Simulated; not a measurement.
# Is the response still linear at 0.25 V/Å? 2H-MoTe2 monolayer

The dipole of a slab grows in proportion to a weak field along its normal. Does the weak-field slope carry to a strong field?

**Method.** Plane waves with PAW datasets (the program's set soft_2), PBE-D4; atoms held at their relaxed places, 18 Å of vacuum, dipole correction, cell area 10.63 Å², 18×18 k-points, smearing 0.05 eV. Without field the slab has a gap of 1.19 eV.

```tsv
run	field (V/Å)	dipole (e·Å)
run 1	−0.03	−0.01115
run 2	0.00	0.00000
run 3	0.03	0.01115
run 4	0.25	?
```

**Question.** What value belongs in the row marked “?”, and how far can the other rows tell?

A least-squares line through the 3 rows shown has slope 0.371667 and intercept 0.000000; no row lies more than 0.00001 e·Å off it. A perfect conductor with that slope would be 180.95 × 0.37167 / 10.63 = 6.33 Å thick. At 0.25 it gives 0.371667 × 0.25 + 0.000000 = 0.09292 e·Å, beyond the rows fitted. Rounding and scatter of the rows alone allow about ±0.00004 e·Å there.

The run itself gives 0.09294 e·Å: a miss of +0.00002 e·Å. That is under 1 % of the induced dipole, so the response is still linear.

Caveats: Ions are held, so this is the electronic response. Of the series that stay linear within 1 %, this collection keeps about one in seven, and it keeps all that bend. Spin-orbit coupling is left out, which changes the bands of elements this heavy.

Measured cost of this study's runs, whether or not they are used above (PBE-D4, Te2Mo, 3 atoms, cutoff 420 eV), all on 2 threads of Arm Neoverse N1, shared host:

| run | k-mesh | runs | wall time |
| --- | --- | --- | --- |
| cell relaxation | 12×12×1 | 1 | 96 s |
| SCF, bands and DOS | 18×18×1 | 2 | 50 to 56 s each |
| SCF and bands | 18×18×1 | 4 | 38 to 41 s each |

[Logs are printed without paths, hosts, clocks, repeated set-up lines and the standing remarks that a program may print on its own settings, such as how far it seeks lower states.]
